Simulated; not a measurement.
# Transmission past a defect: Au wire along [110], 4 atoms a period, Au placed on top of one Au

What does the defect do to the conductance?

Method: DFT PBE, plane waves, PAW; relaxation of a wire's period, in the first sound run; inputs show where later runs differ.

**1. The starting structure**

The cell holds 4 atoms: 4 Au. Its edges and angles: a = 10.960 Å, b = 9.742 Å, c = 2.942 Å, α = 90.0°, β = 90.0°, γ = 90.0°. Vacuum lies along a and b. The structure's axis is c.

**2. The relaxed wire**

Band widths follow the bond lengths, so the wire is relaxed first. The atoms and the third cell vector are free; the box across stays fixed as vacuum. A Fermi-Dirac smearing is set since the result may be a metal. The pressure printed is a third of the stress's trace over the whole box, vacuum included; only the stress along the axis is relaxed.

input.yaml reads:

```yaml
crystal:
  lattice:
    - [10.96, 0.0, 0.0]
    - [0.0, 9.742, 0.0]
    - [0.0, 0.0, 2.9415642097]
  atoms:
    - { symbol: Au, position: [0.310218978, 0.499977633, 0.0] }
    - { symbol: Au, position: [0.689781022, 0.499977633, 0.0] }
    - { symbol: Au, position: [0.5, 0.349004311, 0.5] }
    - { symbol: Au, position: [0.5, 0.650950956, 0.5] }
kpoints:
  mp_grid: { grid: [1, 1, 28] }
scf:
  occupations: { method: fermi_dirac, width: 0.05 }
hamiltonian:
  xc: pbe
relax:
  cell: { fix: [a, b, alpha, beta, gamma] }
  max_steps: 60
```

On the command line:

```
> dft run input.yaml --threads 4 --pin off --max-ram 16384MiB --backend cpu --events-out ev --progress --plain --runs-dir out
```

Numbers of over 12 decimals in the logs are rounded to 6 here.

What it wrote:

```text
Engine: dft, aarch64-unknown-linux-gnu
Pseudopotentials: kind: paw
Pseudopotential: Au, paw, valence charge 19, recommended cutoff 420 eV (normal), Au.paw
Functional definition: PBE
  parameter kappa = 0.804
  parameter beta = 0.066725
  exchange = pbe_x(kappa = kappa, mu = beta*pi^2/3)
  correlation = pbe_c(beta = beta)
Crystal: 4 atoms, lattice volume = 314.078 Å³
Basis set: ecut = 420 eV, 6113 PW (Γ), exchange–correlation on 150×144×40 points (8 copies of the dense FFT grid, shifted against one another)
Bands: 46, of which v1, the nominal top of the filled ones, is band 38 counted from 1 (37 counted from 0)
Symmetry: 8 space group operations
Space group: Pmmm (ITA 47), of the structure as read, at distance tolerance 6.8e-5 Å
k-points: 15 of 28
Non-local potential: Au, projectors of the file, l = 0: 3, l = 1: 2, l = 2: 2, l = 3: 1
PAW form: soft (Blöchl's): semilocal exchange-correlation on the pseudo side does not see the compensation charge
PAW one-centre angular grid: Au, 590 points (default); XC on 64 Gauss nodes
Initial density: superposition of atomic densities (neutral atoms: chi_scale 0, normalization atom), corrected by the library's trained network
Initial wavefunctions: pseudopotential atomic-orbital guess
Functional: x = pbe(κ = 0.804, μ = 0.219515), c = pbe(β = 0.066725)
SCF iter   1: F=—  HF=-52594.072263 eV  |F-HF|=—  |Δ(HF+E_count)|=         —  Δρ=2.08e-3  dr2=2.21e-2  ethr=1.77e-3  ⟨swp⟩=7.3  Hψ=2830  notcnv=0  defer=3
preconditioner: auto → LDOS  [metal: Δε(μ)=0.119 eV  Ē_g=6.925 eV  σ=0.050 eV  W_gap=0.42  n_scr=42 (ndim 8)  ℏωp=13.9 eV  f_vac=0.644  D(μ)=1.30/eV (n_scr^D=8)  β→1.0]
SCF iter   2: F=—  HF=-52594.082263 eV  |F-HF|=—  |Δ(HF+E_count)|=   1.00e-2  Δρ=1.66e-3  dr2=2.93e-2  ethr=2.91e-5  ⟨swp⟩=3.7  Hψ=1801  notcnv=0  defer=30
SCF iter   3: F=—  HF=-52594.076817 eV  |F-HF|=—  |Δ(HF+E_count)|=   5.45e-3  Δρ=7.59e-4  dr2=6.14e-3  ethr=2.91e-5  ⟨swp⟩=2.1  Hψ=1081  notcnv=0  defer=30
SCF iter   4: F=—  HF=-52594.075468 eV  |F-HF|=—  |Δ(HF+E_count)|=   1.35e-3  Δρ=1.69e-4  dr2=1.83e-4  ethr=8.07e-6  ⟨swp⟩=2.0  Hψ=990  notcnv=0  defer=30
SCF iter   5: F=—  HF=-52594.075414 eV  |F-HF|=—  |Δ(HF+E_count)|=   5.39e-5  Δρ=4.85e-5  dr2=1.09e-5  ethr=2.41e-7  ⟨swp⟩=2.0  Hψ=991  notcnv=0  defer=30
SCF iter   6: F=—  HF=-52594.075265 eV  |F-HF|=—  |Δ(HF+E_count)|=   1.49e-4  Δρ=1.17e-5  dr2=5.77e-7  ethr=1.43e-8  ⟨swp⟩=2.0  Hψ=1003  notcnv=0  defer=30
SCF iter   7: F=-52594.075265 eV  HF=-52594.075265 eV  |F-HF|=1.03e-8  |Δ(HF+E_count)|=   7.35e-8  Δρ=3.87e-6  dr2=4.24e-8  ethr=1.32e-10  ⟨swp⟩=5.2  Hψ=2629  notcnv=0
SCF 1 converged in 7 iterations: F = -52594.075265 eV  dr2 = 4.24e-8
  greatest PAW one-centre occupation: 1.000 electrons in one spin orbital (limit 2), on the Au atom at site 3 (counted from 0), in its partial waves of l = 0
relax step   1: F+E_penalty+E_count = -52594.07526498 eV  Δ(F+E_penalty+E_count) = +0.000e0 eV  max|allowed force component| = 7.990e-1 eV/Å  Δτ_max = 0.0000 Å  P = -2.055 GPa  Ω = 314.078 Å³  fix = [a, b, alpha, beta, gamma]  reactions: a -1.612, b -0.532 GPa  (7 SCF iters, dr2 threshold 1.00e-7 eV, accepted)
Crystal: 4 atoms, lattice volume = 298.729 Å³
Basis set: ecut = 420 eV, 5841 PW (Γ), exchange–correlation on 150×144×40 points (8 copies of the dense FFT grid, shifted against one another)
Initial density: handed on by an earlier stage of this run
Initial wavefunctions: those handed on with the density
iter 1 solved again at ethr=1.54e-4 eV; its pass at ethr=3.10e-3 eV (dr2=1.17e-1 eV) is discarded
SCF iter   1: F=—  HF=-52594.393820 eV  |F-HF|=—  |Δ(HF+E_count)|=         —  Δρ=5.68e-3  dr2=1.18e-1  ethr=1.54e-4  ⟨swp⟩=2.0  Hψ=3525  notcnv=0
preconditioner: auto → LDOS  [metal: Δε(μ)=0.118 eV  Ē_g=7.436 eV  σ=0.050 eV  W_gap=0.50  n_scr=40 (ndim 8)  ℏωp=14.3 eV  f_vac=0.658  D(μ)=1.66/eV (n_scr^D=8)  β→1.0]
SCF iter   2: F=—  HF=-52594.407052 eV  |F-HF|=—  |Δ(HF+E_count)|=   1.32e-2  Δρ=5.63e-3  dr2=1.73e-1  ethr=1.54e-4  ⟨swp⟩=3.5  Hψ=1451  notcnv=0
SCF iter   3: F=—  HF=-52594.365981 eV  |F-HF|=—  |Δ(HF+E_count)|=   4.11e-2  Δρ=7.51e-4  dr2=1.48e-3  ethr=1.54e-4  ⟨swp⟩=2.5  Hψ=1218  notcnv=0  defer=16
SCF iter   4: F=—  HF=-52594.365899 eV  |F-HF|=—  |Δ(HF+E_count)|=   8.20e-5  Δρ=3.61e-4  dr2=7.76e-4  ethr=1.94e-6  ⟨swp⟩=3.0  Hψ=1491  notcnv=0  defer=16
SCF iter   5: F=—  HF=-52594.365735 eV  |F-HF|=—  |Δ(HF+E_count)|=   1.64e-4  Δρ=8.34e-5  dr2=1.63e-5  ethr=1.02e-6  ⟨swp⟩=2.0  Hψ=1004  notcnv=0  defer=16
SCF iter   6: F=—  HF=-52594.365648 eV  |F-HF|=—  |Δ(HF+E_count)|=   8.70e-5  Δρ=2.23e-5  dr2=9.83e-7  ethr=2.14e-8  ⟨swp⟩=2.0  Hψ=1008  notcnv=0  defer=16
SCF iter   7: F=-52594.365649 eV  HF=-52594.365649 eV  |F-HF|=2.17e-8  |Δ(HF+E_count)|=   9.78e-7  Δρ=4.25e-6  dr2=5.93e-8  ethr=5.26e-10  ⟨swp⟩=5.2  Hψ=2633  notcnv=0
SCF 2 converged in 7 iterations: F = -52594.365649 eV  dr2 = 5.93e-8
relax step   2: F+E_penalty+E_count = -52594.36564922 eV  Δ(F+E_penalty+E_count) = -2.904e-1 eV  max|allowed force component| = 8.386e-1 eV/Å  Δτ_max = 0.1676 Å  P = +0.822 GPa  Ω = 298.729 Å³  energy of the carried Pulay correction = +1.150e-3 eV  fix = [a, b, alpha, beta, gamma]  reactions: a +1.224, b +1.425 GPa  (7 SCF iters, dr2 threshold 4.00e-7 eV, accepted)
Crystal: 4 atoms, lattice volume = 294.634 Å³
Basis set: ecut = 420 eV, 5789 PW (Γ), exchange–correlation on 150×144×40 points (8 copies of the dense FFT grid, shifted against one another)
iter 1 solved again at ethr=3.15e-5 eV; its pass at ethr=3.10e-3 eV (dr2=2.39e-2 eV) is discarded
SCF iter   1: F=—  HF=-52594.496086 eV  |F-HF|=—  |Δ(HF+E_count)|=         —  Δρ=3.29e-3  dr2=2.49e-2  ethr=3.15e-5  ⟨swp⟩=2.3  Hψ=3423  notcnv=0
preconditioner: auto → LDOS  [insulator: Δε(μ)=0.150 eV  Ē_g=7.490 eV  σ=0.050 eV  W_gap=0.60  n_scr=40 (ndim 8)  ℏωp=14.3 eV  f_vac=0.650  D(μ)=1.53/eV (n_scr^D=8)  ε∞_Penn≈4.7  β→1.0]
SCF iter   2: F=—  HF=-52594.501870 eV  |F-HF|=—  |Δ(HF+E_count)|=   5.78e-3  Δρ=2.46e-3  dr2=4.90e-2  ethr=3.15e-5  ⟨swp⟩=2.7  Hψ=1427  notcnv=0
SCF iter   3: F=—  HF=-52594.489473 eV  |F-HF|=—  |Δ(HF+E_count)|=   1.24e-2  Δρ=4.03e-4  dr2=6.63e-4  ethr=3.15e-5  ⟨swp⟩=2.1  Hψ=1172  notcnv=0
SCF iter   4: F=—  HF=-52594.489369 eV  |F-HF|=—  |Δ(HF+E_count)|=   1.03e-4  Δρ=1.73e-4  dr2=1.57e-4  ethr=8.72e-7  ⟨swp⟩=2.1  Hψ=1147  notcnv=0  defer=2
SCF iter   5: F=—  HF=-52594.489252 eV  |F-HF|=—  |Δ(HF+E_count)|=   1.18e-4  Δρ=5.04e-5  dr2=8.15e-6  ethr=2.07e-7  ⟨swp⟩=2.0  Hψ=1008  notcnv=0  defer=2
SCF iter   6: F=—  HF=-52594.489251 eV  |F-HF|=—  |Δ(HF+E_count)|=   2.85e-7  Δρ=1.39e-5  dr2=7.57e-7  ethr=1.07e-8  ⟨swp⟩=2.0  Hψ=1010  notcnv=0  defer=2
SCF iter   7: F=-52594.489251 eV  HF=-52594.489251 eV  |F-HF|=1.12e-8  |Δ(HF+E_count)|=   6.75e-8  Δρ=2.61e-6  dr2=1.71e-8  ethr=5.26e-10  ⟨swp⟩=5.0  Hψ=2511  notcnv=0
SCF 3 converged in 7 iterations: F = -52594.489251 eV  dr2 = 1.71e-8
relax step   3: F+E_penalty+E_count = -52594.48925149 eV  Δ(F+E_penalty+E_count) = -1.236e-1 eV  max|allowed force component| = 2.063e-1 eV/Å  Δτ_max = 0.1084 Å  P = +0.012 GPa  Ω = 294.634 Å³  energy of the carried Pulay correction = +1.467e-3 eV  fix = [a, b, alpha, beta, gamma]  reactions: a +0.161, b +0.488 GPa  (7 SCF iters, dr2 threshold 4.00e-7 eV, accepted)
[...]
relax step   4: F+E_penalty+E_count = -52594.51959997 eV  Δ(F+E_penalty+E_count) = -3.035e-2 eV  max|allowed force component| = 9.995e-2 eV/Å  Δτ_max = 0.1073 Å  P = +0.357 GPa  Ω = 288.519 Å³  energy of the carried Pulay correction = +1.947e-3 eV  fix = [a, b, alpha, beta, gamma]  reactions: a +0.111, b +0.344 GPa  (7 SCF iters, dr2 threshold 4.00e-7 eV, accepted)
[...]
relax step   5: F+E_penalty+E_count = -52594.52843428 eV  Δ(F+E_penalty+E_count) = -8.834e-3 eV  max|allowed force component| = 2.357e-2 eV/Å  Δτ_max = 0.0809 Å  P = +0.081 GPa  Ω = 290.772 Å³  energy of the carried Pulay correction = +1.769e-3 eV  fix = [a, b, alpha, beta, gamma]  reactions: a +0.093, b +0.214 GPa  (6 SCF iters, dr2 threshold 4.00e-7 eV, accepted)
[...]
relax step   6: F+E_penalty+E_count = -52594.52870450 eV  Δ(F+E_penalty+E_count) = -2.702e-4 eV  max|allowed force component| = 9.513e-4 eV/Å  Δτ_max = 0.0075 Å  P = +0.072 GPa  Ω = 290.381 Å³  energy of the carried Pulay correction = +1.800e-3 eV  fix = [a, b, alpha, beta, gamma]  reactions: a +0.046, b +0.174 GPa  (5 SCF iters, dr2 threshold 3.47e-8 eV, accepted)
Initial wavefunctions: pseudopotential atomic-orbital guess (no wavefunctions were taken with the density)
iter 1 solved again at ethr=9.69e-7 eV; its pass at ethr=3.10e-3 eV (dr2=7.36e-4 eV) is discarded
SCF iter   1: F=—  HF=-52594.526718 eV  |F-HF|=—  |Δ(HF+E_count)|=         —  Δρ=1.22e-4  dr2=6.61e-6  ethr=9.69e-7  ⟨swp⟩=3.2  Hψ=4681  notcnv=0
preconditioner: auto → LDOS  [insulator: Δε(μ)=0.235 eV  Ē_g=7.569 eV  σ=0.050 eV  W_gap=0.60  n_scr=40 (ndim 8)  ℏωp=14.5 eV  f_vac=0.646  D(μ)=1.10/eV (n_scr^D=4)  ε∞_Penn≈4.6  β→1.0]
SCF iter   2: F=—  HF=-52594.526618 eV  |F-HF|=—  |Δ(HF+E_count)|=   1.01e-4  Δρ=2.78e-5  dr2=1.43e-6  ethr=8.69e-9  ⟨swp⟩=2.2  Hψ=1268  notcnv=0
SCF iter   3: F=—  HF=-52594.526617 eV  |F-HF|=—  |Δ(HF+E_count)|=   3.25e-7  Δρ=1.58e-5  dr2=7.44e-7  ethr=1.88e-9  ⟨swp⟩=2.0  Hψ=1260  notcnv=0
SCF iter   4: F=—  HF=-52594.526617 eV  |F-HF|=—  |Δ(HF+E_count)|=   1.93e-7  Δρ=4.51e-6  dr2=5.84e-8  ethr=9.79e-10  ⟨swp⟩=2.0  Hψ=977  notcnv=0
SCF iter   5: F=—  HF=-52594.526617 eV  |F-HF|=—  |Δ(HF+E_count)|=   1.69e-8  Δρ=9.47e-7  dr2=2.77e-9  ethr=7.69e-11  ⟨swp⟩=2.2  Hψ=1074  notcnv=0
SCF iter   6: F=—  HF=-52594.526617 eV  |F-HF|=—  |Δ(HF+E_count)|=  6.91e-10  Δρ=2.08e-7  dr2=1.70e-10  ethr=3.64e-12  ⟨swp⟩=2.1  Hψ=1240  notcnv=0
SCF iter   7: F=-52594.526617 eV  HF=-52594.526617 eV  |F-HF|=1.46e-11  |Δ(HF+E_count)|=  6.55e-11  Δρ=6.34e-8  dr2=7.96e-12  ethr=1.00e-12  ⟨swp⟩=5.0  Hψ=2515  notcnv=0
SCF 7 converged in 7 iterations: F = -52594.526617 eV  dr2 = 7.96e-12
relax step   7: F+E_penalty+E_count = -52594.52661704 eV  Δ(F+E_penalty+E_count) = +2.087e-3 eV  max|allowed force component| = 7.323e-4 eV/Å  Δτ_max = 0.0000 Å  P = +0.073 GPa  Ω = 290.381 Å³  fix = [a, b, alpha, beta, gamma]  reactions: a +0.047, b +0.174 GPa  stress off target by 1.81e-3 GPa on what of the cell is left free  SCF on the basis re-selected at this cell (its energy is not comparable with the rows above)  (7 SCF iters)
basis re-selected at this cell: Δ(F+E_penalty+E_count) = +2.087e-3 eV, ΔP = +0.001 GPa vs the last step (what re-selecting the basis moved, of the pressure what is left beyond the Pulay correction that the steps carried, after the strain that the cell walked since its last selection, with what the two solves' SCF thresholds leave and, on support functions, any second-order correction that the steps lacked; it is no m [...]
SCF converged after 7 iterations
Free energy (F): -52594.526617 eV
Harris-Foulkes:  -52594.526617 eV  (|F-HF|=1.46e-11)
Internal energy: -52594.517814 eV  (E = F + TS)
E sigma→0 (E₀):  -52594.522215 eV
Entropy (-TS):   -0.008803 eV (-2.201 meV/atom)
Fermi energy:    0.783611 eV
--- Per-component energies (eV) ---
  E_band       = -2256.321924
  E_kinetic    = 2420.280064
  E_local      = -32834.483149  (includes V_loc(G=0)·N_el)
  E_nonlocal   = 298.799954
  E_hartree    = 15202.304023
  E_xc         = -907.525212
  E_vxc        = -1094.177368  (∫ρ·V_xc dr)
  E_paw        = -38829.464429  (= ΣΔE_a)
  E_vpaw       = -1451.354755  (= ΣTr[D̂ρ^β])
  E_aug_tail   = 0.005727  (compensation charges beyond the density's cutoff)
  E_ewald      = 2055.565207
  E_smearing   = -0.008803  (= −TS)
  E_closure    = 0.000000  (closes the sum)
  Σ components = -52594.526617   (vs F -52594.526617, Δ=0.00e0)
--- Forces (eV/Å), atoms counted from 1 ---
  atom   1  Au     0.00066224    -0.00000000     0.00000000
  atom   2  Au    -0.00066224     0.00000000    -0.00000000
  atom   3  Au     0.00000000     0.00073232     0.00000000
  atom   4  Au    -0.00000000    -0.00073232    -0.00000000
  max |Σ_I F_I| component: 1.08e-19 eV/Å
--- Stress (GPa, compression-positive) ---
        0.046697       0.000000       0.000000
        0.000000       0.174417       0.000000
        0.000000       0.000000      -0.001805
  P = ⅓ Tr σ = 0.0731 GPa (0.731 kbar)
--- Relaxed structure (6 steps of the walk, 6 accepted, 1 SCFs on fresh bases) ---
  F+E_penalty+E_count = -52594.52661704 eV   max|allowed force component| = 7.323e-4 eV/Å   (the final SCF, on the basis selected at the relaxed cell)
  cell:  # Å, volume = 290.3806 Å³
    - [10.96, 0, 0]
    - [0, 9.742, 0]
    - [0, 0, 2.719624]
  atoms:
    - { symbol: Au, position: [0.336410, 0.499978, 0] }
    - { symbol: Au, position: [0.663590, 0.499978, 0] }
    - { symbol: Au, position: [0.5, 0.320675, 0.5] }
    - { symbol: Au, position: [0.5, 0.679280, 0.5] }
```

Wall time 20 s (4 threads of Arm Neoverse V2, shared host); peak memory 0.69 GiB; 77 s of CPU time.

Step by step:

```tsv
step	energy less that of the first step (eV)	largest force component (eV/Å)	pressure (GPa)	volume (Å³)
1	0.0000	0.7990	-2.06	314.08
2	-0.2904	0.8386	0.82	298.73
3	-0.4140	0.2063	0.01	294.63
4	-0.4443	0.1000	0.36	288.52
5	-0.4532	0.0236	0.08	290.77
6	-0.4534	0.0010	0.07	290.38
7*	-0.4514	0.0007	0.07	290.38
```

Relaxation steps marked * repeat the geometry before them on a plane-wave basis chosen anew for their cell, so energy and pressure can jump there.

The run keeps the 8 symmetry operations that it works with, so distortions that break them were not tested.

```tsv
cell as run	before	after	change
c (Å)	2.942	2.720	-7.5 %
```

The atoms that moved most (Å, along periodic axes as changes of fractional coordinates times the final cell, across vacuum about the mean position):

```tsv
atom	dx	dy	dz	length
Au1	0.287	0.000	0.000	0.287
Au2	-0.287	0.000	0.000	0.287
Au3	0.000	-0.276	0.000	0.276
Au4	0.000	0.276	0.000	0.276
```

Final coordinates:

```xyz
4
Lattice="10.9600 0.0000 0.0000 0.0000 9.7420 0.0000 0.0000 0.0000 2.7196" Properties=species:S:1:pos:R:3
Au    3.6870    4.8708    0.0000
Au    7.2730    4.8708    0.0000
Au    5.4800    3.1240    1.3598
Au    5.4800    6.6175    1.3598
```

This step gave:

```yaml
energy_at_zero_smearing: -52594.5222 eV
cell_length_along_the_wire: 2.720 Å
```

The cell's length comes to 2.720 Å with spin left out. 1 contact a cell pass between under 1.1 and over 1.27 times the sum of covalent radii, so the wire has rearranged from the shape that names it.

**3. The wire at its relaxed period**

This step: DFT PBE, plane waves, PAW; channels and complex bands of a perfect wire.

At the relaxed period the Bloch states of the perfect wire are found at each energy: those that move forward count the open channels, and those that decay describe how a disturbance dies away inside the wire itself. An energy step of 0.035 eV is under the 0.039 eV that the program asks for its thermal average at 300 K.

input.yaml reads:

```yaml
crystal:
  lattice:
    - [10.96, 0.0, 0.0]
    - [0.0, 9.742, 0.0]
    - [0.0, 0.0, 2.7196242339]
  atoms:
    - { symbol: Au, position: [0.336409545, 0.499977633, 0.0] }
    - { symbol: Au, position: [0.663590455, 0.499977633, 0.0] }
    - { symbol: Au, position: [0.5, 0.320675351, 0.5] }
    - { symbol: Au, position: [0.5, 0.679279916, 0.5] }
kpoints:
  mp_grid: { grid: [1, 1, 30] }
scf:
  occupations: { method: fermi_dirac, width: 0.05 }
hamiltonian:
  xc: pbe
output:
  transmission:
    e_range: [-1.26, 1.26]
    de: 0.035
    kmesh: [1, 1]
    reduced_basis: true
    leads: [[0, 0]]
basis:
  ecutwfc: "350 eV"
```

What it wrote:

```text
Warning: basis.ecutwfc = 350 eV is below the records' recommended 420 eV, and the density's cutoff is lower with it unless basis.ecutrho_ratio is high enough to keep the records' density cutoff: compare with a run at a higher cutoff
[...]
Crystal: 4 atoms, lattice volume = 290.381 Å³
Basis set: ecut = 350 eV, 4305 PW (Γ)
Bands: 46, of which v1, the nominal top of the filled ones, is band 38 counted from 1 (37 counted from 0)
Symmetry: 8 space group operations
[...]
k-points: 16 of 30
[...]
SCF iter   1: F=—  HF=-52594.505704 eV  |F-HF|=—  |Δ(HF+E_count)|=         —  Δρ=2.09e-3  dr2=1.61e-2  ethr=1.77e-3  ⟨swp⟩=7.2  Hψ=3025  notcnv=0  defer=10
[...]
SCF iter   7: F=-52594.511852 eV  HF=-52594.511853 eV  |F-HF|=1.80e-8  |Δ(HF+E_count)|=   4.01e-8  Δρ=3.22e-6  dr2=3.87e-8  ethr=1.32e-10  ⟨swp⟩=10.9  Hψ=2417  notcnv=0
SCF 1 converged in 7 iterations: F = -52594.511852 eV  dr2 = 3.87e-8
[...]
transmission: 4 of 24 steps passed
transmission: 8 of 24 steps passed
[...]
transmission: 24 of 24 steps passed
SCF converged after 7 iterations
Free energy (F): -52594.511852 eV
[...]
Internal energy: -52594.503513 eV  (E = F + TS)
E sigma→0 (E₀):  -52594.507683 eV
Entropy (-TS):   -0.008339 eV (-2.085 meV/atom)
Fermi energy:    0.801478 eV
[...]
--- Band table (eV; the first three rows and the last of 16) ---
  k-point 0: bands = [... 34 lower, -0.6659, -0.5882, -0.5663, -0.4304, -0.4046, 1.1330, 2.3437, 2.4310, ... 4 higher]
  k-point 1: bands = [... 34 lower, -0.6377, -0.6003, -0.5894, -0.4720, -0.4597, 1.1594, 2.4197, 2.4910, ... 4 higher]
  k-point 2: bands = [... 34 lower, -0.6821, -0.6064, -0.5848, -0.5643, -0.5067, 1.2366, 2.6303, 2.6600, ... 4 higher]
  k-point 15: bands = [... 34 lower, -0.4651, -0.4538, 2.7930, 2.8200, 3.9213, 4.0026, 5.3777, 5.4364, ... 4 higher]
--- Transmission ---
  basis      : 781 plane waves across, 4 finite elements along
  points     : 1, standing for a mesh of 1 x 1
  filling    : by the input's occupations and mesh, since the crystals that have channels conduct as metals do. If one of these is a semiconductor, that mesh has misplaced its level
  energies   : 73 from -1.260000 to 1.260000 eV about the Fermi level, 0.035000 eV apart; the leads are filled to 0.000000 eV, and channels, transmission and decay are at 0.000000 eV
  crystal 0  : Au4, at the sites [0, 0], period 2.7196 Å: whole cells are its period
    offset         : up to 0.0000 Å between an atom of the period and one for which it stands
    filled         : 27.4 meV over the level at which it is neutral
    channels       : 3.000000e0 a spin
    conductance    : 2.1770e14 S/m² at 300 K; may be off by some 0.0 % by where its bands' edges are placed, 0.0 % from the distance to neutral
```

Elapsed: 85 s, on 4 threads; peak memory 1.4 GiB; 4.8 min of CPU time.

In the SCF lines HF is the Harris–Foulkes energy and dr2 the Hartree energy of the density residual, in eV; the loop may stop once dr2 is under the threshold and the program's other checks hold. Hψ counts applications of the Hamiltonian.

Numbers from this step:

```
energy at zero smearing                                  : -52594.5077 eV
channels at the energy nearest the Fermi level, one spin : 3
conductance of the lead as this run defines it           : 3.000 G₀
band gap                                                 : 0 eV
```

The open channels of the lead, one spin by energy, zero at the Fermi level:

```tsv
energy (eV)	open channels of the lead, one spin
-1.190	3
-1.085	3
-1.015	3
-0.910	3
-0.805	3
-0.700	3
-0.595	3
-0.490	3
-0.385	3
-0.315	3
-0.210	3
-0.105	3
0.000	3
0.105	3
0.210	3
0.315	3
0.385	4
0.490	4
0.595	4
0.700	4
0.805	4
0.910	4
1.015	4
1.085	4
1.190	4
```

The slowest values at each energy, most degenerate partners merged, listed up to 1.5 1/Å. Im kz of the slowest decaying states against energy, zero at the Fermi level:

```tsv
energy (eV)	decay 1 (Å⁻¹)	decay 2 (Å⁻¹)	decay 3 (Å⁻¹)	decay 4 (Å⁻¹)
-1.26	0.0371	0.150	0.165	0.346
-1.16	0.0722	0.101	0.141	0.150
-1.05	0.122	0.150	0.205	0.212
-0.94	0.153	0.183	0.256	0.262
-0.84	0.175	0.207	0.295	0.302
-0.77	0.188	0.219	0.309	0.317
-0.67	0.202	0.235	0.327	0.335
-0.56	0.214	0.248	0.343	0.351
-0.46	0.223	0.258	0.356	0.365
-0.35	0.231	0.266	0.351	0.368
-0.24	0.236	0.272	0.329	0.379
-0.14	0.239	0.276	0.303	0.388
-0.04	0.242	0.271	0.278	0.396
0.00	0.242	0.259	0.279	0.398
0.04	0.242	0.247	0.279	0.401
0.14	0.201	0.242	0.279	0.407
0.24	0.137	0.240	0.277	0.413
0.35	0.237	0.275	0.417	0.429
0.46	0.233	0.270	0.421	0.433
0.56	0.227	0.265	0.424	0.437
0.67	0.220	0.257	0.427	0.440
0.77	0.211	0.249	0.429	0.443
0.84	0.205	0.242	0.430	0.444
0.94	0.193	0.230	0.431	0.446
1.05	0.178	0.216	0.431	0.447
1.16	0.161	0.199	0.431	0.447
1.26	0.140	0.179	0.430	0.447
```

By hand: the program gives 2.1770 × 10^14 S/m² over the cell's cross-section of 106.77 Å² = 1.068 × 10^-18 m², so one cell conducts 2.324 × 10^-4 S. Divided by G0 = 2e²/h = 7.748 × 10^-5 S this is 3.00 G0, a resistance of 4.30 kΩ.

At the computed energy nearest the Fermi level there are 3 channels a spin, and the thermal average gives 3.00 G₀.

(Part 1 of 3 ends here.)

[Logs are printed without paths, hosts, clocks, repeated set-up lines and the standing remarks that a program may print on its own settings, such as how far it seeks lower states.]

[Hosts, paths, dates, database ids (printed as entryN), source tags and the programs' standing remarks are cut or masked in the printed files.]
